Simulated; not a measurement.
# The perfect armchair BP nanoribbon (N = 3, F edges), part 2 of 3

Wanted: the relaxed geometry and the bands of the armchair BP nanoribbon (N = 3, F edges).

DFT PBE, plane waves, PAW; relaxation of a wire's period (the session's first sound run).

So far. Step 2 (Relaxing the period): The cell's length comes to 5.776 Å with spin left out.

## 3. The wire at its relaxed period

This step: DFT PBE, plane waves, PAW; channels and complex bands of a perfect wire.

At the relaxed period the Bloch states of the perfect wire are found at each energy: those that move forward count the open channels, and those that decay describe how a disturbance dies away inside the wire itself. An energy step of 0.035 eV is under the 0.039 eV that the program asks for its thermal average at 300 K.

input.yaml reads:

```yaml
crystal:
  lattice:
    - [13.062, 0.0, 0.0]
    - [0.0, 7.0, 0.0]
    - [0.0, 0.0, 5.7758928493]
  atoms:
    - { symbol: B, position: [0.376584697, 0.5, 0.004290221] }
    - { symbol: B, position: [0.623428917, 0.5, 0.004290221] }
    - { symbol: P, position: [0.386228007, 0.5, 0.323536486] }
    - { symbol: P, position: [0.613785607, 0.5, 0.323536486] }
    - { symbol: F, position: [0.277168859, 0.5, 0.446471934] }
    - { symbol: F, position: [0.722844755, 0.5, 0.446471934] }
    - { symbol: B, position: [0.500006807, 0.5, 0.509849325] }
    - { symbol: P, position: [0.500006807, 0.5, 0.836910979] }
    - { symbol: F, position: [0.283717698, 0.5, 0.906263859] }
    - { symbol: F, position: [0.716295916, 0.5, 0.906263859] }
kpoints:
  mp_grid: { grid: [1, 1, 14] }
  band_path: { path: ["Γ", Z], npoints: 50 }
scf:
  occupations: { method: fermi_dirac, width: 0.05 }
hamiltonian:
  xc: pbe
output:
  transmission:
    e_range: [-2, 2]
    de: 0.035
    kmesh: [1, 1]
    reduced_basis: true
    leads: [[0, 0]]
  dos: { e_range: [-5, 4] }
  write_potential: true
  write_density: true
  volumetric_format: npy
  elf: true
```

The run is started by

```bash
$ dft run input.yaml --threads 8 --pin off --max-ram 16384MiB --backend cpu --events-out ev --progress --plain --runs-dir out
```

Numbers of over 12 decimals in the logs are rounded to 6 here.

Output:

```text
[...]
Crystal: 10 atoms, lattice volume = 528.113 Å³
Basis set: ecut = 420 eV, 10351 PW (Γ)
Bands: 36, of which v1, the nominal top of the filled ones, is band 26 counted from 1 (25 counted from 0)
Symmetry: 4 space group operations
[...]
k-points: 8 of 14 (time reversal used)
[...]
SCF iter   1: F=—  HF=-5967.985567 eV  |F-HF|=—  |Δ(HF+E_count)|=         —  Δρ=3.35e-3  dr2=5.09e-2  ethr=1.77e-3  ⟨swp⟩=8.6  Hψ=1609  notcnv=0  defer=7
[...]
SCF iter   8: F=-5967.984247 eV  HF=-5967.984247 eV  |F-HF|=2.29e-8  |Δ(HF+E_count)|=   9.82e-8  Δρ=1.76e-6  dr2=1.12e-8  ethr=1.92e-10  ⟨swp⟩=12.8  Hψ=1462  notcnv=0
SCF 1 converged in 8 iterations: F = -5967.984247 eV  dr2 = 1.12e-8
[...]
NSCF: frozen V_eff on 51 k-points
transmission: 8 of 48 steps passed
transmission: 16 of 48 steps passed
[...]
transmission: 48 of 48 steps passed
WARN: The output density's exchange-correlation potential varies sharply where the density is thin. Do not read a vacuum level from v_tot or v_xc, or from such a field of the output density. On a cell that repeats whose density bears no net charge and no dipole along the vacuum's axis use v_es (v_loc + v_h of the components); under efield.dipole_correction with no amplitude use v_es + v_field, which holds any externa [...]
Second SCF, for the conductance: iteration 1, dr2 1.631e-8 eV
Second SCF, for the conductance: iteration 2, dr2 5.211e-9 eV
Second SCF, for the conductance: iteration 3, dr2 1.327e-9 eV
transmission: 8 of 48 steps passed
transmission: 16 of 48 steps passed
[...]
transmission: 48 of 48 steps passed
SCF converged after 8 iterations
Free energy (F): -5967.984247 eV
[...]
Internal energy: -5967.984247 eV  (E = F + TS)
E sigma→0 (E₀):  -5967.984247 eV
Entropy (-TS):   -0.000000 eV (-0.000 meV/atom)
Fermi energy:    -2.339740 eV
[...]
--- Band table (eV; the first three rows and the last of 8) ---
  k-point 0: bands = [... 22 lower, -5.8432, -5.7365, -3.2976, -3.0787, -1.5535, -0.7558, 0.4732, 0.5121, ... 6 higher]
  k-point 1: bands = [... 22 lower, -5.8669, -5.7203, -3.2941, -3.1931, -1.4157, -0.8187, 0.4881, 0.4914, ... 6 higher]
  k-point 2: bands = [... 22 lower, -5.9420, -5.6719, -3.4559, -3.2840, -1.0840, -0.9767, 0.4230, 0.5384, ... 6 higher]
  k-point 7: bands = [... 22 lower, -5.2559, -5.0894, -4.7379, -3.2227, -1.5626, 0.0870, 0.4634, 0.8357, ... 6 higher]
--- Transmission ---
  basis      : 797 plane waves across, 8 finite elements along
  points     : 1, standing for a mesh of 1 x 1
  filling    : by a second SCF (3 iterations) under fermi_dirac of width 0.025852 eV on a mesh of 1 x 1 x 29, whose Fermi level is -2.334087 eV
  energies   : 115 from -2.000000 to 1.990000 eV about the Fermi level, 0.035000 eV apart; the leads are filled to 0.000000 eV, and channels, transmission and decay are at -0.005000 eV
  crystal 0  : P3F4B3, at the sites [0, 0], period 5.7759 Å: whole cells are its period
    offset         : up to 0.0000 Å between an atom of the period and one for which it stands
    filled         : 0.1 meV over the level at which it is neutral
    channels       : 0.000000e0 a spin
    conductance    : 4.2249e1 S/m² at 300 K; may be off by some 0.4 % by where its bands' edges are placed, 0.1 % from the distance to neutral
    slowest decay  : 0.1290 /Å at (0.0000, 0.0000)
```

Wall time 2.5 min (8 threads of AMD EPYC 7R43, shared host); peak memory 2 GiB.

Numbers from this step:

| Property | Result |
| --- | --- |
| channels at the energy nearest the Fermi level, one spin | 0 |
| conductance of the lead as this run defines it | 4.99e-13 G₀ |
| slowest decay in the lead at the energy nearest the Fermi level | 0.129 Å⁻¹ |
| band gap | 1.516 eV |

Open channels of the lead, one spin against energy, zero at the Fermi level:

| energy (eV) | open channels of the lead, one spin |
| --- | --- |
| -2.000 | 1 |
| -1.790 | 1 |
| -1.615 | 1 |
| -1.405 | 1 |
| -1.195 | 1 |
| -0.985 | 1 |
| -0.810 | 1 |
| -0.600 | 0 |
| -0.390 | 0 |
| -0.215 | 0 |
| -0.005 | 0 |
| 0.205 | 0 |
| 0.415 | 0 |
| 0.590 | 0 |
| 0.800 | 2 |
| 1.010 | 2 |
| 1.185 | 2 |
| 1.395 | 2 |
| 1.605 | 1 |
| 1.815 | 1 |

The slowest values at each energy, most degenerate partners merged, listed up to 1.5 1/Å. Im kz of the slowest decaying states against energy, zero at the Fermi level:

| energy (eV) | decay 1 (Å⁻¹) | decay 2 (Å⁻¹) | decay 3 (Å⁻¹) | decay 4 (Å⁻¹) |
| --- | --- | --- | --- | --- |
| -2.000 | 0.305 | 0.433 | 0.646 | 0.797 |
| -1.790 | 0.326 | 0.440 | 0.646 | 0.745 |
| -1.615 | 0.341 | 0.445 | 0.645 | 0.691 |
| -1.405 | 0.356 | 0.448 | 0.610 | 0.643 |
| -1.195 | 0.367 | 0.448 | 0.488 | 0.640 |
| -0.985 | 0.181 | 0.376 | 0.447 | 0.636 |
| -0.810 | 0.299 | 0.382 | 0.445 | 0.631 |
| -0.600 | 0.0786 | 0.387 | 0.439 | 0.456 |
| -0.390 | 0.112 | 0.390 | 0.431 | 0.516 |
| -0.215 | 0.124 | 0.391 | 0.422 | 0.542 |
| -0.005 | 0.129 | 0.391 | 0.408 | 0.558 |
| 0.205 | 0.124 | 0.389 | 0.389 | 0.562 |
| 0.415 | 0.108 | 0.363 | 0.385 | 0.559 |
| 0.590 | 0.0829 | 0.228 | 0.381 | 0.431 |
| 0.800 | 0.374 | 0.470 | 0.537 | 0.549 |
| 1.010 | 0.365 | 0.489 | 0.518 | 0.531 |
| 1.185 | 0.356 | 0.497 | 0.499 | 0.514 |
| 1.395 | 0.344 | 0.467 | 0.490 | 0.504 |
| 1.605 | 0.0494 | 0.328 | 0.430 | 0.464 |
| 1.815 | 0.136 | 0.309 | 0.383 | 0.433 |

The electronic bands at the labelled points (eV, zero at the Fermi level):

| point | band 23 | band 24 | band 25 | band 26 | band 27 | band 28 | band 29 | band 30 |
| --- | --- | --- | --- | --- | --- | --- | --- | --- |
| Γ | -3.50 | -3.40 | -0.96 | -0.74 | 0.79 | 1.58 | 2.81 | 2.85 |
| halfway | -3.36 | -3.20 | -1.58 | -0.92 | 1.08 | 1.90 | 2.63 | 2.94 |
| Z | -2.92 | -2.75 | -2.40 | -0.88 | 0.78 | 2.43 | 2.80 | 3.18 |

Electrostatic potential energy in the ca plane at fractional y = 0.500, with atoms of B and P and F within 0.2 Å of it. With pseudopotentials it is smooth inside the atoms' cores, unlike the true potential.

Ten even steps from '0' (-65 eV) to '9' (3 eV), each cell a mean:
```
9999999999999999
9999999999999999
9999999999999999
9999999999999999
9999999999999999
9999996579999867
6999972238999422
6888764479999743
0375101589999862
2475001589999873
7888656667886457
8999887203761004
8998887424762015
6787324688987776
0374000589999862
2576313689999863
6898873259999522
7999983248999533
9999998789999989
9999999999999999
9999999999999999
9999999999999999
9999999999999999
9999999999999999
```
Columns run along c (5.8 Å; values clipped at the 3rd and 97th percentile), rows up along a (13.1 Å). Atoms in or near the plane, at fractional coordinates: B at (0.00, 0.38), B at (0.00, 0.62), P at (0.32, 0.39), P at (0.32, 0.61), F at (0.45, 0.28), F at (0.45, 0.72), B at (0.51, 0.50), P at (0.84, 0.50), F at (0.91, 0.28), F at (0.91, 0.72).

ELF in the ca plane at fractional y = 0.500, with atoms of B and P and F within 0.2 Å of it. It is the smooth field of the valence electrons, not physical close to the nuclei.

Values, 24 rows by 16 columns, each cell a mean:
```
0.00 0.00 0.00 0.00 0.00 0.00 0.00 0.00 0.00 0.00 0.00 0.00 0.00 0.00 0.00 0.00
0.00 0.00 0.00 0.00 0.00 0.00 0.00 0.00 0.00 0.00 0.00 0.00 0.00 0.00 0.00 0.00
0.00 0.00 0.00 0.00 0.00 0.00 0.01 0.01 0.00 0.00 0.00 0.00 0.00 0.00 0.00 0.01
0.05 0.02 0.00 0.00 0.02 0.05 0.07 0.06 0.04 0.02 0.00 0.00 0.01 0.03 0.05 0.06
0.31 0.12 0.01 0.01 0.11 0.33 0.44 0.44 0.34 0.17 0.02 0.01 0.10 0.26 0.37 0.40
0.70 0.34 0.04 0.03 0.29 0.69 0.80 0.78 0.75 0.56 0.11 0.05 0.43 0.71 0.78 0.79
0.76 0.36 0.06 0.06 0.28 0.72 0.70 0.60 0.79 0.74 0.18 0.11 0.66 0.81 0.64 0.69
0.63 0.33 0.39 0.42 0.33 0.58 0.74 0.72 0.70 0.50 0.09 0.08 0.49 0.72 0.72 0.76
0.09 0.48 0.88 0.86 0.31 0.08 0.28 0.41 0.27 0.10 0.02 0.02 0.09 0.26 0.42 0.30
0.27 0.53 0.84 0.79 0.21 0.07 0.40 0.70 0.60 0.31 0.16 0.17 0.32 0.61 0.76 0.60
0.69 0.40 0.37 0.36 0.31 0.61 0.88 0.88 0.70 0.54 0.61 0.61 0.53 0.65 0.87 0.90
0.49 0.18 0.05 0.06 0.20 0.50 0.62 0.35 0.11 0.43 0.89 0.88 0.36 0.05 0.20 0.53
0.59 0.24 0.11 0.12 0.26 0.60 0.76 0.60 0.32 0.48 0.84 0.83 0.41 0.21 0.47 0.72
0.63 0.48 0.58 0.55 0.27 0.42 0.81 0.90 0.76 0.50 0.43 0.44 0.51 0.75 0.91 0.90
0.09 0.52 0.90 0.85 0.24 0.01 0.18 0.50 0.43 0.19 0.07 0.07 0.18 0.41 0.55 0.33
0.28 0.43 0.78 0.78 0.36 0.27 0.53 0.55 0.39 0.18 0.03 0.03 0.18 0.41 0.58 0.56
0.70 0.31 0.19 0.21 0.28 0.64 0.71 0.66 0.77 0.65 0.14 0.10 0.61 0.79 0.65 0.69
0.77 0.39 0.05 0.04 0.31 0.74 0.76 0.67 0.79 0.72 0.17 0.10 0.62 0.81 0.73 0.77
0.58 0.26 0.03 0.02 0.24 0.58 0.72 0.72 0.64 0.42 0.07 0.03 0.29 0.57 0.68 0.70
0.18 0.06 0.01 0.01 0.06 0.19 0.26 0.26 0.19 0.08 0.01 0.00 0.05 0.13 0.21 0.23
0.02 0.01 0.00 0.00 0.01 0.02 0.03 0.03 0.02 0.01 0.00 0.00 0.00 0.01 0.02 0.03
0.00 0.00 0.00 0.00 0.00 0.00 0.00 0.00 0.00 0.00 0.00 0.00 0.00 0.00 0.00 0.00
0.00 0.00 0.00 0.00 0.00 0.00 0.00 0.00 0.00 0.00 0.00 0.00 0.00 0.00 0.00 0.00
0.00 0.00 0.00 0.00 0.00 0.00 0.00 0.00 0.00 0.00 0.00 0.00 0.00 0.00 0.00 0.00
```
Columns run along c (5.8 Å), rows up along a (13.1 Å). Atoms in or near the plane, at fractional coordinates: B at (0.00, 0.38), B at (0.00, 0.62), P at (0.32, 0.39), P at (0.32, 0.61), F at (0.45, 0.28), F at (0.45, 0.72), B at (0.51, 0.50), P at (0.84, 0.50), F at (0.91, 0.28), F at (0.91, 0.72).

Valence density in the ca plane at fractional y = 0.500, with atoms of B and P and F within 0.2 Å of it. It is the smooth field of the valence electrons, not physical close to the nuclei.

Ten steps, logarithmic in the rise over the least value, from '0' (0 e/Å³) to '9' (11 e/Å³), each cell a mean:
```
0000000000000000
0000000000000000
0000000000000000
0000000000000000
0000001210000111
3100136763102466
6211258984114799
5322346763113687
3444324421001244
4444324432112344
3323344443333444
3111234434443234
3211234444444344
4333344432223444
3444313321111244
4444334431001355
5322357874113798
5200258984113798
2100024542001344
0000000000000000
0000000000000000
0000000000000000
0000000000000000
0000000000000000
```
Columns run along c (5.8 Å), rows up along a (13.1 Å). Atoms in or near the plane, at fractional coordinates: B at (0.00, 0.38), B at (0.00, 0.62), P at (0.32, 0.39), P at (0.32, 0.61), F at (0.45, 0.28), F at (0.45, 0.72), B at (0.51, 0.50), P at (0.84, 0.50), F at (0.91, 0.28), F at (0.91, 0.72).

By hand: a barrier of this wire, of length L, would pass T ∝ exp(−2κL) at this energy; with κ = 0.129 Å⁻¹ one decade takes ln 10 / (2κ) = 8.92 Å.

At the computed energy nearest the Fermi level there are 0 channels a spin, and the thermal average gives 5.0e-13 G₀; the gap is 1.52 eV.

## 4. Levels at the same atoms, level LDA, cutoff 420 eV

This step: DFT LDA, plane waves, PAW; bands of a perfect wire at the PBE geometry.

The atoms stay at the PBE geometry and the functional changes. At fixed atoms LDA and the gradient-corrected functionals usually give like bands; this run checks that. Against the first PBE run of this kind, the mesh along the wire has 11 points against 14.

Changes to input.yaml since step 3:

```diff
@@ -17,3 +17,3 @@
 kpoints:
-  mp_grid: { grid: [1, 1, 14] }
+  mp_grid: { grid: [1, 1, 11] }
   band_path: { path: ["Γ", Z], npoints: 50 }
@@ -22,14 +22,2 @@
 hamiltonian:
-  xc: pbe
-output:
-  transmission:
-    e_range: [-2, 2]
-    de: 0.035
-    kmesh: [1, 1]
-    reduced_basis: true
-    leads: [[0, 0]]
-  dos: { e_range: [-5, 4] }
-  write_potential: true
-  write_density: true
-  volumetric_format: npy
-  elf: true
+  xc: lda
```

Output:

```text
[...]
Crystal: 10 atoms, lattice volume = 528.113 Å³
Basis set: ecut = 420 eV, 10351 PW (Γ)
Bands: 36, of which v1, the nominal top of the filled ones, is band 26 counted from 1 (25 counted from 0)
Symmetry: 4 space group operations
[...]
k-points: 6 of 11 (time reversal used)
[...]
SCF iter   1: F=—  HF=-5800.775713 eV  |F-HF|=—  |Δ(HF+E_count)|=         —  Δρ=5.81e-3  dr2=1.29e-1  ethr=1.77e-3  ⟨swp⟩=9.5  Hψ=1319  notcnv=0  defer=8
[...]
SCF iter   8: F=-5800.746604 eV  HF=-5800.746604 eV  |F-HF|=1.52e-9  |Δ(HF+E_count)|=   1.66e-7  Δρ=2.33e-6  dr2=2.06e-8  ethr=1.92e-10  ⟨swp⟩=14.3  Hψ=1005  notcnv=0
SCF 1 converged in 8 iterations: F = -5800.746604 eV  dr2 = 2.06e-8
[...]
SCF converged after 8 iterations
Free energy (F): -5800.746604 eV
[...]
Internal energy: -5800.746604 eV  (E = F + TS)
E sigma→0 (E₀):  -5800.746604 eV
Entropy (-TS):   -0.000000 eV (-0.000 meV/atom)
Fermi energy:    -2.587173 eV
[...]
--- Band table (eV; the first three rows and the last of 6) ---
  k-point 0: bands = [... 22 lower, -6.0700, -5.9565, -3.5053, -3.2743, -1.8080, -1.0447, 0.1750, 0.2437, ... 6 higher]
  k-point 1: bands = [... 22 lower, -6.1063, -5.9303, -3.4994, -3.4567, -1.5883, -1.1451, 0.2044, 0.2048, ... 6 higher]
  k-point 2: bands = [... 22 lower, -6.1199, -5.8519, -3.8305, -3.4833, -1.3752, -1.1057, 0.1038, 0.2749, ... 6 higher]
  k-point 5: bands = [... 22 lower, -5.4841, -5.3555, -4.8924, -3.4291, -1.8638, -0.1844, 0.2247, 0.5078, ... 6 higher]
```

Wall time 7.9 s (8 threads); peak memory 1.5 GiB.

Numbers from this step:

- band gap: 1.400 eV

Electronic bands along the path, in eV, zero at the Fermi level:

| point | band 23 | band 24 | band 25 | band 26 | band 27 | band 28 | band 29 | band 30 |
| --- | --- | --- | --- | --- | --- | --- | --- | --- |
| Γ | -3.48 | -3.37 | -0.92 | -0.69 | 0.78 | 1.54 | 2.76 | 2.83 |
| halfway | -3.33 | -3.17 | -1.55 | -0.88 | 1.03 | 1.91 | 2.60 | 2.91 |
| Z | -2.88 | -2.72 | -2.36 | -0.84 | 0.71 | 2.40 | 2.80 | 3.18 |

The gap is 1.40 eV, against 1.52 eV under PBE at the relaxed period.

## 5. Levels at the same atoms, level PBEsol, cutoff 420 eV

This step: DFT PBEsol, plane waves, PAW; bands of a perfect wire at the PBE geometry.

The atoms stay at the PBE geometry and the functional changes. At fixed atoms LDA and the gradient-corrected functionals usually give like bands; this run checks that. Against the first PBE run of this kind, the mesh along the wire has 11 points against 14.

Changes to input.yaml since step 4:

```diff
@@ -22,2 +22,2 @@
 hamiltonian:
-  xc: lda
+  xc: pbesol
```

Output:

```text
[...]
Crystal: 10 atoms, lattice volume = 528.113 Å³
Basis set: ecut = 420 eV, 10351 PW (Γ)
Bands: 36, of which v1, the nominal top of the filled ones, is band 26 counted from 1 (25 counted from 0)
Symmetry: 4 space group operations
[...]
k-points: 6 of 11 (time reversal used)
[...]
--- Band table (eV; the first three rows and the last of 6) ---
  k-point 0: bands = [... 22 lower, -5.8481, -5.7646, -3.3085, -3.0908, -1.5909, -0.8041, 0.4320, 0.4821, ... 6 higher]
  k-point 1: bands = [... 22 lower, -5.8858, -5.7383, -3.3028, -3.2708, -1.3730, -0.9073, 0.4433, 0.4602, ... 6 higher]
  k-point 2: bands = [... 22 lower, -5.9067, -5.6600, -3.6423, -3.2870, -1.1425, -0.8912, 0.3441, 0.5248, ... 6 higher]
  k-point 5: bands = [... 22 lower, -5.2678, -5.1628, -4.7039, -3.2340, -1.6366, 0.0594, 0.4413, 0.7292, ... 6 higher]
[key lines of the parts left out:]
SCF converged after 8 iterations
Free energy (F): -5879.118826 eV
Fermi energy:    -2.381041 eV
```

Wall time 7.8 s (8 threads); peak memory 1.5 GiB.

Electronic bands along the path, in eV, zero at the Fermi level:

| point | band 23 | band 24 | band 25 | band 26 | band 27 | band 28 | band 29 | band 30 |
| --- | --- | --- | --- | --- | --- | --- | --- | --- |
| Γ | -3.47 | -3.38 | -0.93 | -0.71 | 0.79 | 1.58 | 2.81 | 2.86 |
| halfway | -3.32 | -3.19 | -1.56 | -0.89 | 1.05 | 1.92 | 2.63 | 2.94 |
| Z | -2.87 | -2.74 | -2.38 | -0.85 | 0.73 | 2.43 | 2.81 | 3.19 |

The gap is 1.44 eV, against 1.52 eV under PBE at the relaxed period.

## 6. Levels at the same atoms, level r2SCAN, cutoff 500 eV

This step: DFT r2SCAN, plane waves, PAW; bands of a perfect wire at the PBE geometry.

The atoms stay at the PBE geometry and the functional changes. r2SCAN also reads the kinetic-energy density; it often gives larger moments and wider gaps than PBE, at a higher cost. Against the first PBE run of this kind, the cutoff is 500 eV against 420 and the mesh along the wire has 11 points against 14.

Changes to input.yaml since step 5:

```diff
@@ -22,2 +22,2 @@
 hamiltonian:
-  xc: pbesol
+  xc: r2scan
```

Output:

```text
[...]
Crystal: 10 atoms, lattice volume = 528.113 Å³
Basis set: ecut = 500 eV, 13431 PW (Γ), exchange–correlation on 384×216×180 points (64 copies of the dense FFT grid, shifted against one another)
Bands: 36, of which v1, the nominal top of the filled ones, is band 26 counted from 1 (25 counted from 0)
Symmetry: 4 space group operations
[...]
k-points: 6 of 11 (time reversal used)
[...]
--- Band table (eV; the first three rows and the last of 6) ---
  k-point 0: bands = [... 22 lower, -6.1570, -6.0808, -3.4923, -3.2680, -1.5338, -0.5483, 0.7050, 0.7460, ... 6 higher]
  k-point 1: bands = [... 22 lower, -6.2027, -6.0527, -3.4865, -3.4492, -1.3115, -0.6566, 0.6625, 0.7678, ... 6 higher]
  k-point 2: bands = [... 22 lower, -6.2684, -5.9686, -3.8334, -3.4708, -0.9013, -0.8073, 0.5540, 0.8104, ... 6 higher]
  k-point 5: bands = [... 22 lower, -5.6032, -5.4287, -4.9648, -3.4178, -1.4140, 0.2452, 0.6378, 0.9190, ... 6 higher]
[key lines of the parts left out:]
SCF converged after 8 iterations
Free energy (F): -5986.037334 eV
Fermi energy:    -2.398636 eV
```

Run time: 14 s. Hardware: 8 threads; peak memory 2.4 GiB.

Electronic bands along the path, in eV, zero at the Fermi level:

| point | band 23 | band 24 | band 25 | band 26 | band 27 | band 28 | band 29 | band 30 |
| --- | --- | --- | --- | --- | --- | --- | --- | --- |
| Γ | -3.76 | -3.68 | -1.09 | -0.87 | 0.86 | 1.85 | 3.10 | 3.14 |
| halfway | -3.66 | -3.47 | -1.75 | -1.06 | 1.31 | 2.04 | 2.85 | 3.22 |
| Z | -3.19 | -2.98 | -2.63 | -1.02 | 0.97 | 2.64 | 3.02 | 3.41 |

The gap is 1.73 eV, against 1.52 eV under PBE at the relaxed period.

## 7. Another level of theory, level HSE06, cutoff 420 eV

This step: DFT HSE06, plane waves, PAW; levels of a perfect wire at the PBE geometry.

The atoms stay at the PBE geometry and the functional changes. HSE06 mixes in a quarter of short-range exact exchange, which removes part of the self-interaction that closes gaps; it is dear, so the mesh is thinner and no path is run. Against the first PBE run of this kind, the mesh along the wire has 6 points against 14.

Changes to input.yaml since step 6:

```diff
@@ -17,4 +17,3 @@
 kpoints:
-  mp_grid: { grid: [1, 1, 11] }
-  band_path: { path: ["Γ", Z], npoints: 50 }
+  mp_grid: { grid: [1, 1, 6] }
 scf:
@@ -22,2 +21,2 @@
 hamiltonian:
-  xc: r2scan
+  xc: hse06
```

Output:

```text
exact exchange: scf.exx.singularity resolves to wigner_seitz, which cuts the screened interaction at the faces of the exchange supercell's Wigner-Seitz cell, so that each pair interacts once, at the shortest of its separations (the periodic images that this leaves out come, for a point-like exchange hole, to about 0.041 eV on a filled level). The cut falls within the interaction's reach, and what an exchange supercel [...]
[...]
Crystal: 10 atoms, lattice volume = 528.113 Å³
[...]
E sigma→0 (E₀):  -5968.691329 eV
Fermi energy:    -2.522359 eV
[...]
--- Band table (eV) ---
  k-point 0: bands = [... 22 lower, -6.7805, -6.6989, -3.9096, -3.5917, -1.4541]
  k-point 1: bands = [... 22 lower, -6.9650, -6.5936, -4.1156, -3.8923, -0.7990]
  k-point 2: bands = [... 22 lower, -6.5113, -6.2830, -4.9509, -3.8566, -0.9837]
  k-point 3: bands = [... 22 lower, -6.2750, -5.9123, -5.5182, -3.8382, -1.1298]
  guard bands above this table: 9 of the run's 36 bands. The solve was not asked for them (output.publish_guard_bands: true or output.eigenvalues: true publishes all)
[key lines of the parts left out:]
Free energy (F): -5968.691329 eV
```

The job ended after 27 s (8 threads; peak memory 4.6 GiB; 3.1 min of CPU time).

The gap is 2.14 eV, against 1.52 eV under PBE at the relaxed period.

[end of part 2 of 3]

[Logs are printed without paths, hosts, clocks, repeated set-up lines and the standing remarks that a program may print on its own settings, such as how far it seeks lower states.]

[Hosts, paths, dates, database ids (printed as entryN), source tags and the programs' standing remarks are cut or masked in the printed files.]
